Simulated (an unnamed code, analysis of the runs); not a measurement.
# Scatterers in a linear C chain, part 3 of 4

Wanted: T(E), conductance and thermopower of the chain with each of a few defects.

unnamed code; DFT PBE, plane waves, PAW; relaxation of a chain's period (the session's first sound run).

So far, conductance of the junction (G₀): step 5 (the open system, 17 atoms, spin none, defect H placed at …) 1.01. Also conductance of the lead as this run defines it (G₀): step 3 (bands of the perfect wire) 2.00.

## 6. Conductance and thermopower from T(E), 17 atoms

This step: Landauer integrals over the computed T(E), interpolated linearly between its energies (analysis of the runs above).

Conductance and thermopower are moments of T(E) over the thermal window; sliding the window along E stands for a gate that leaves T(E) rigid.

Numbers from this step:

- conductance at 300 K, interpolated from T(E): 1.006 G₀
- thermopower at 300 K: 0.3325 μV/K
- Lorenz number over L0: 0.9992

T(E) held rigid; rough near sharp steps of T(E). The conductance at 300 K by shift of the leads' level:

```tsv
shift of the leads' level (eV)	conductance at 300 K (G₀)
-1.65	1.04
-1.55	1.04
-1.40	1.03
-1.30	1.03
-1.20	1.03
-1.10	1.03
-0.95	1.03
-0.85	1.03
-0.75	1.03
-0.65	1.03
-0.50	1.02
-0.40	1.02
-0.30	1.02
-0.15	1.01
-0.05	1.01
0.05	1.00
0.15	0.999
0.30	0.990
0.40	0.983
0.50	0.976
0.65	0.964
0.75	0.955
0.85	0.947
0.95	0.938
1.10	0.926
1.20	0.917
1.30	0.910
1.40	0.902
1.55	0.892
1.65	0.886
```

T(E) held rigid; rough near sharp steps of T(E). Thermopower at 300 K against shift of the leads' level:

shift of the leads' level (eV), thermopower at 300 K (μV/K) and a bar from the least value:
```
    -1.65      0.113 ##
    -1.55      0.102 #
    -1.45      0.093 #
    -1.40      0.090 
    -1.30      0.085 
    -1.20      0.083 
    -1.10      0.084 
    -1.05      0.085 
    -0.95      0.090 
    -0.85      0.097 #
    -0.75      0.108 #
    -0.65      0.123 ##
    -0.60      0.132 ##
    -0.50      0.153 ####
    -0.40      0.179 #####
    -0.30      0.211 #######
    -0.20      0.247 ########
    -0.15      0.267 #########
    -0.05      0.310 ############
     0.05      0.356 ##############
     0.15      0.405 ################
     0.20      0.429 ##################
     0.30      0.478 ####################
     0.40      0.524 #######################
     0.50      0.567 #########################
     0.60      0.604 ###########################
     0.65      0.620 ###########################
     0.75      0.646 #############################
     0.85      0.662 ##############################
     0.95      0.669 ##############################
     1.05      0.666 ##############################
     1.10      0.660 ##############################
     1.20      0.642 #############################
     1.30      0.615 ###########################
     1.40      0.580 #########################
     1.45      0.559 ########################
     1.55      0.514 ######################
     1.65      0.463 ###################
```

The two levels move by half the bias each and T(E) is held rigid. The current from the zero-bias T(E) by bias:

```tsv
bias (V)	current from the zero-bias T(E) (μA)
0.000	0
0.100	7.80
0.200	15.6
0.300	23.4
0.400	31.2
0.500	39.0
0.600	46.7
0.700	54.5
0.800	62.3
0.900	70.0
1.000	77.8
1.100	85.5
1.200	93.2
1.300	101
1.400	109
1.500	116
1.600	124
1.700	132
1.800	139
1.900	147
2.000	155
```

By hand, Mott's formula: S = −(π²k²T/3e) d ln T/dE, and π²k²T/3e = 7.33 μV/K × eV at 300 K. The computed T is 1.01 at -0.075 eV and 1.00 at +0.065 eV, so d ln T/dE ≈ -0.0451 per eV and S ≈ 0.330 μV/K, against 0.332 from the integrals.

The thermopower is 0.332 μV/K. The Lorenz ratio is 1.00, where the Wiedemann-Franz law gives 1. Moving the level by up to 0.1 eV either way gives 0.29 to 0.38 μV/K.

## 7. Relaxation of the scattering region, 16 atoms, spin collinear, defect one C replaced by W

This step: DFT PBE, plane waves, PAW; relaxation of a junction in a chain, ends held (unnamed code).

System of this step: linear C chain, one C replaced by W. The cell holds 16 atoms: 15 C and 1 W. Cell: a = 7.500 Å, b = 7.500 Å, c = 22.068 Å, α = 90.0°, β = 90.0°, γ = 90.0°. Regions: held atoms, 8 atoms (8 C); free atoms, 8 atoms (7 C and 1 W). Vacuum lies along a and b. The structure's axis is c.

8 atoms at the defect are free to relax, while 8 stay where the perfect chain has them, so that the ends still repeat as a lead.

input.yaml

```yaml
crystal:
  lattice:
    - [7.5, 0.0, 0.0]
    - [0.0, 7.5, 0.0]
    - [0.0, 0.0, 22.0682488094]
  atoms:
    - { symbol: C, position: [0.5, 0.5, 0.0] }
    - { symbol: C, position: [0.5, 0.5, 0.058115873] }
    - { symbol: C, position: [0.5, 0.5, 0.116231746] }
    - { symbol: C, position: [0.5, 0.5, 0.17434762] }
    - { symbol: C, position: [0.5, 0.5, 0.232463493] }
    - { symbol: C, position: [0.5, 0.5, 0.290579366] }
    - { symbol: C, position: [0.5, 0.5, 0.348695239] }
    - { symbol: C, position: [0.5, 0.5, 0.406811113] }
    - { symbol: W, position: [0.5, 0.5, 0.5], spin: 2.0 }
    - { symbol: C, position: [0.5, 0.5, 0.593188887] }
    - { symbol: C, position: [0.5, 0.5, 0.651304761] }
    - { symbol: C, position: [0.5, 0.5, 0.709420634] }
    - { symbol: C, position: [0.5, 0.5, 0.767536507] }
    - { symbol: C, position: [0.5, 0.5, 0.82565238] }
    - { symbol: C, position: [0.5, 0.5, 0.883768254] }
    - { symbol: C, position: [0.5, 0.5, 0.941884127] }
magnetization:
  spin_polarized: true
kpoints:
  mp_grid: { grid: [1, 1, 3] }
scf:
  occupations: { method: fermi_dirac, width: 0.05 }
hamiltonian:
  xc: pbe
relax:
  constraints: [{ sites: [0, 1, 2, 3, 12, 13, 14, 15] }]
  f_tol: 0.03
  max_steps: 40
```

Command:

```console
> dft run input.yaml --threads 4 --pin off --max-ram 8192MiB --backend cpu --events-out ev --progress --plain --runs-dir out
```

Numbers of over 12 decimals in the logs are rounded to 6 here.

The program printed:

```text
Warning: crystal.symmetry: narrowed to the stabiliser of the relax constraints — unitary ops 16 → 8; lowered at sites 4, 12 (the operations that carried what is held of a site onto what its image site leaves free; the constrained walk keeps no symmetry that its constraints do not admit)
[...]
Crystal: 16 atoms, lattice volume = 1241.339 Å³
Basis set: ecut = 420 eV, 24257 PW (Γ), exchange–correlation on 108×108×300 points (8 copies of the dense FFT grid, shifted against one another)
Bands: 54, of which v1, the nominal top of the filled ones, is band 37 counted from 1 (36 counted from 0)
Symmetry: 8 space group operations
k-points: 2 of 3 (time reversal used)
[...]
Starting moments: Σ|m| = 2 μB on 1 of 16 sites
[...]
SCF iter   1: F=—  HF=-14142.802887 eV  |F-HF|=—  |Δ(HF+E_count)|=         —  Δρ=2.92e-2 (↑2.92e-2 ↓2.72e-2)  dr2=8.00e1  dr2_m=1.28e-1  M=1.576 μB ∫|m|=1.806 μB  β_m=0.30  ethr=3.10e-3  ⟨swp⟩=7.2  Hψ=1026  notcnv=0  defer=9
[...]
spin=Collinear: Resta preconditioning applied to the charge; magnetization (m = ρ↑ − ρ↓) channel mixes plain (no charge-response kernel on spin).
SCF iter   2: F=—  HF=-14137.780292 eV  |F-HF|=—  |Δ(HF+E_count)|=    5.02e0  Δρ=2.20e-2 (↑2.20e-2 ↓2.10e-2)  dr2=1.64e2  dr2_m=1.76e-1  M=1.604 μB ∫|m|=2.036 μB  β_m=0.23  ethr=3.10e-3  ⟨swp⟩=6.5  Hψ=769  notcnv=0  defer=22
[...]
SCF iter  15: F=-14127.931001 eV  HF=-14127.931002 eV  |F-HF|=5.34e-8  |Δ(HF+E_count)|=   1.55e-6  Δρ=1.11e-5 (↑1.11e-5 ↓1.09e-5)  dr2=1.48e-6  dr2_m=1.07e-6  M=3.870 μB ∫|m|=4.104 μB  ethr=2.03e-8  ⟨swp⟩=3.2  Hψ=519  notcnv=0
SCF 1 converged in 15 iterations: F = -14127.931001 eV  dr2 = 1.48e-6
[...]
relax step   1: F+E_penalty+E_count = -14127.93100147 eV  Δ(F+E_penalty+E_count) = +0.000e0 eV  max|allowed force component| = 1.635e0 eV/Å  Δτ_max = 0.0000 Å  (15 SCF iters, dr2 threshold 2.25e-5 eV, accepted)
[...]
Starting moments: Σ|m| = 2 μB on 1 of 16 sites; this step starts from the density that it was given
[...]
SCF iter   9: F=-14127.972622 eV  HF=-14127.972655 eV  |F-HF|=3.24e-5  |Δ(HF+E_count)|=   6.59e-6  Δρ=1.93e-5 (↑1.93e-5 ↓1.37e-5)  dr2=3.58e-5  dr2_m=1.37e-6  M=3.840 μB ∫|m|=4.065 μB  ethr=1.09e-7  ⟨swp⟩=3.0  Hψ=570  notcnv=0
SCF 2 converged in 9 iterations: F = -14127.972622 eV  dr2 = 3.58e-5
relax step   2: F+E_penalty+E_count = -14127.97262246 eV  Δ(F+E_penalty+E_count) = -4.162e-2 eV  max|allowed force component| = 5.730e-1 eV/Å  Δτ_max = 0.0254 Å  (9 SCF iters, dr2 threshold 1.00e-4 eV, accepted)
SCF iter   1: F=—  HF=-14127.976647 eV  |F-HF|=—  |Δ(HF+E_count)|=         —  Δρ=2.45e-4 (↑2.37e-4 ↓2.45e-4)  dr2=3.22e-3  dr2_m=1.42e-5  M=3.841 μB ∫|m|=4.068 μB  β_m=0.65  ethr=1.71e-5  ⟨swp⟩=4.8  Hψ=530  notcnv=0  defer=33
[...]
SCF iter   7: F=-14127.975659 eV  HF=-14127.975661 eV  |F-HF|=2.46e-6  |Δ(HF+E_count)|=   1.52e-6  Δρ=1.01e-5 (↑1.01e-5 ↓1.00e-5)  dr2=3.86e-6  dr2_m=7.32e-7  M=3.842 μB ∫|m|=4.068 μB  ethr=1.96e-8  ⟨swp⟩=2.0  Hψ=542  notcnv=0
SCF 3 converged in 7 iterations: F = -14127.975659 eV  dr2 = 3.86e-6
relax step   3: F+E_penalty+E_count = -14127.97565884 eV  Δ(F+E_penalty+E_count) = -3.036e-3 eV  max|allowed force component| = 1.122e-1 eV/Å  Δτ_max = 0.0035 Å  (7 SCF iters, dr2 threshold 2.05e-5 eV, accepted)
SCF iter   1: F=—  HF=-14127.976352 eV  |F-HF|=—  |Δ(HF+E_count)|=         —  Δρ=6.51e-5 (↑6.51e-5 ↓6.47e-5)  dr2=1.96e-4  dr2_m=7.59e-6  M=3.846 μB ∫|m|=4.072 μB  β_m=0.65  ethr=3.50e-6  ⟨swp⟩=4.2  Hψ=372  notcnv=0  defer=33
[...]
SCF iter  12: F=-14127.975831 eV  HF=-14127.975831 eV  |F-HF|=7.74e-9  |Δ(HF+E_count)|=  2.49e-10  Δρ=6.25e-7 (↑6.25e-7 ↓5.06e-7)  dr2=1.25e-8  dr2_m=2.86e-9  M=3.847 μB ∫|m|=4.071 μB  ethr=7.85e-11  ⟨swp⟩=3.0  Hψ=653  notcnv=0
SCF 4 converged in 12 iterations: F = -14127.975831 eV  dr2 = 1.25e-8
relax step   4: F+E_penalty+E_count = -14127.97583134 eV  Δ(F+E_penalty+E_count) = -1.725e-4 eV  max|allowed force component| = 2.648e-2 eV/Å  Δτ_max = 0.0009 Å  (12 SCF iters, accepted)
SCF converged after 12 iterations
Magnetization: 3.8465 μB (38.9233 up, 35.0767 down)
Absolute magnetization: 4.0707 μB (∫|ρ↑−ρ↓|, with the PAW one-centre terms)
[...]
Per-site moments (μB) at R_I (Å): [(0.00566684, 0.529038), (0.00628729, 0.529038), (0.0060956, 0.529038), (0.00531293, 0.529038), (0.00787872, 0.525732), (0.00191992, 0.525732), (0.012767, 0.528793), (-0.018598, 0.528793), (1.327314, 0.838825), (-0.018854, 0.529359), (0.012546, 0.529359), (0.00218919, 0.526627), (0.00766715, 0.526627), (0.00528367, 0.529038), (0.00613909, 0.529038), (0.00625853, 0.529038)]
Free energy (F): -14127.975831 eV
[...]
Internal energy: -14127.915775 eV  (E = F + TS)
E sigma→0 (E₀):  -14127.945803 eV
Entropy (-TS):   -0.060056 eV (-3.754 meV/atom)
Fermi energy:    -3.709565 eV
[...]
--- Forces (eV/Å), atoms counted from 1 ---
  atom   1  C      0.00000000     0.00000000     0.09116565
  atom   2  C     -0.00000000     0.00000000    -0.33167504
  atom   3  C      0.00000000     0.00000000     0.64224092
  atom   4  C     -0.00000000     0.00000000    -0.14767921
  atom   5  C      0.00000000     0.00000000     0.01063568
  atom   6  C      0.00000000     0.00000000    -0.01213138
  atom   7  C     -0.00000000     0.00000000     0.00935157
  atom   8  C      0.00000000     0.00000000    -0.02510793
  atom   9  W     -0.00000000     0.00000000     0.02648093
  atom  10  C     -0.00000000     0.00000000    -0.01459855
  atom  11  C      0.00000000     0.00000000     0.01827336
  atom  12  C      0.00000000     0.00000000    -0.01464329
  atom  13  C      0.00000000     0.00000000    -0.70784896
  atom  14  C      0.00000000     0.00000000     0.70549673
  atom  15  C     -0.00000000     0.00000000    -0.38492427
  atom  16  C      0.00000000     0.00000000     0.13505012
  max |Σ_I F_I| component: 8.63e-5 eV/Å
--- Relaxed structure (4 steps of the walk, 4 accepted, 0 SCFs on fresh bases) ---
  F+E_penalty+E_count = -14127.97583134 eV   max|allowed force component| = 2.648e-2 eV/Å
  atoms:
    - { symbol: C, position: [0.500000, 0.500000, 0.0] }
    - { symbol: C, position: [0.500000, 0.500000, 0.058116] }
    - { symbol: C, position: [0.500000, 0.500000, 0.116232] }
    - { symbol: C, position: [0.500000, 0.500000, 0.17434762] }
    - { symbol: C, position: [0.500000, 0.500000, 0.233021] }
    - { symbol: C, position: [0.500000, 0.500000, 0.290774] }
    - { symbol: C, position: [0.500000, 0.500000, 0.349936] }
    - { symbol: C, position: [0.500000, 0.500000, 0.408025] }
    - { symbol: W, position: [0.500000, 0.500000, 0.500302] }
    - { symbol: C, position: [0.500000, 0.500000, 0.592449] }
    - { symbol: C, position: [0.500000, 0.500000, 0.650600] }
    - { symbol: C, position: [0.500000, 0.500000, 0.709685] }
    - { symbol: C, position: [0.500000, 0.500000, 0.767536507] }
    - { symbol: C, position: [0.500000, 0.500000, 0.825652] }
    - { symbol: C, position: [0.500000, 0.500000, 0.883768] }
    - { symbol: C, position: [0.500000, 0.500000, 0.941884127] }
```

Elapsed: 26 s, on 4 threads of Intel Xeon Platinum 8375C at 2.90GHz (Ice Lake), shared host; peak memory 1.7 GiB.

Relaxation path:

```tsv
step	energy less that of the first step (eV)	largest force component (eV/Å)
1	0.0000	1.6348
2	-0.0416	0.5730
3	-0.0447	0.1122
4	-0.0448	0.0265
```

The atoms that moved most (Å):

```tsv
atom	dx	dy	dz	length
C7	0.000	0.000	0.027	0.027
C8	0.000	0.000	0.027	0.027
C10	0.000	0.000	-0.016	0.016
C11	0.000	0.000	-0.016	0.016
C5	0.000	0.000	0.012	0.012
W9	0.000	0.000	0.007	0.007
C12	0.000	0.000	0.006	0.006
```

This step gave:

| Property | Result |
| --- | --- |
| energy at zero smearing | -14127.9458 eV |
| total moment | 3.847 μB |
| absolute moment | 4.071 μB |

Site moment by atom:

```tsv
atom	site moment (μB)
C1	0.01
C2	0.01
C3	0.01
C4	0.01
C5	0.01
C6	0.00
C7	0.01
C8	-0.02
W9	1.33
C10	-0.02
C11	0.01
C12	0.00
C13	0.01
C14	0.01
C15	0.01
C16	0.01
```

The largest force component on a free atom ends at 0.026 eV/Å, under the limit of 0.03. W ends nearest to C at 2.03 Å and C at 2.04 Å; its sphere holds +1.33 μB.

(Continued in part 4 of 4.)

[Logs are printed without paths, hosts, clocks, repeated set-up lines and the standing remarks that a program may print on its own settings, such as how far it seeks lower states.]

[Hosts, paths, dates, database ids (printed as entryN), source tags and the programs' standing remarks are cut or masked in the printed files.]
